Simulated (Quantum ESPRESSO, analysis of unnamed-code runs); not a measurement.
# Calculated records

**LiF (Fm-3m):H_F (0), modes by finite differences (Quantum ESPRESSO)**

The cell holds 64 atoms: 32 Li, 31 F and 1 H. Its edges and angles: a = 8.130 Å, b = 8.130 Å, c = 8.130 Å, α = 90.0°, β = 90.0°, γ = 90.0°. It derives from LiF. Nearest the centre at fractional (0.250, 0.500, 0.500): H31 at 0.00 Å, Li57 at 2.04 Å, Li12 at 2.04 Å, Li27 at 2.04 Å, Li19 at 2.04 Å, Li28 at 2.04 Å, Li25 at 2.04 Å, F62 at 2.87 Å.

| Item | Value |
| --- | --- |
| method | Quantum ESPRESSO plane-wave DFT, PBE, GBRV 1.5 PBE potentials; relaxation of all atoms of a defect supercell at fixed charge in a uniform background (and 2 further levels or steps) |
| program | Quantum ESPRESSO 7.5 and analysis of the unnamed code runs 0.2.0 |
| settings of one run | cutoff 612.256 eV, 165 bands, valence F: 7.0, Li: 3.0, H: 1.0 e, potential kinds F: us, Li: us, H: us |
| cost | 43 runs, 12 min in all on 4 MPI ranks of Arm Neoverse V1, shared host (the runs of this entry) |
| notes | Limits: harmonic modes at zero temperature, one cell at the zone centre, and PBE’s own bond lengths, which move frequencies by a few per cent; hydrogen in a bridge or a short hydrogen bond is strongly anharmonic, and modes on the outer displaced atoms depend on the cut. |
| atoms displaced | 7 |
| highest modes | 938 (3 modes), 480, 423 (3 modes), 386 (3 modes) cm⁻¹ |
| highest mode lies on | H31, share 0.98 |

The highest mode lies at 938 cm⁻¹, with a share of 0.98 on H31. In the relaxed cell the nearest neighbours of H31 are Li12 at 2.04 Å, Li19 at 2.04 Å and Li25 at 2.04 Å.

[Hosts, paths, dates, database ids (printed as entryN), source tags and the programs' standing remarks are cut or masked in the printed files.]
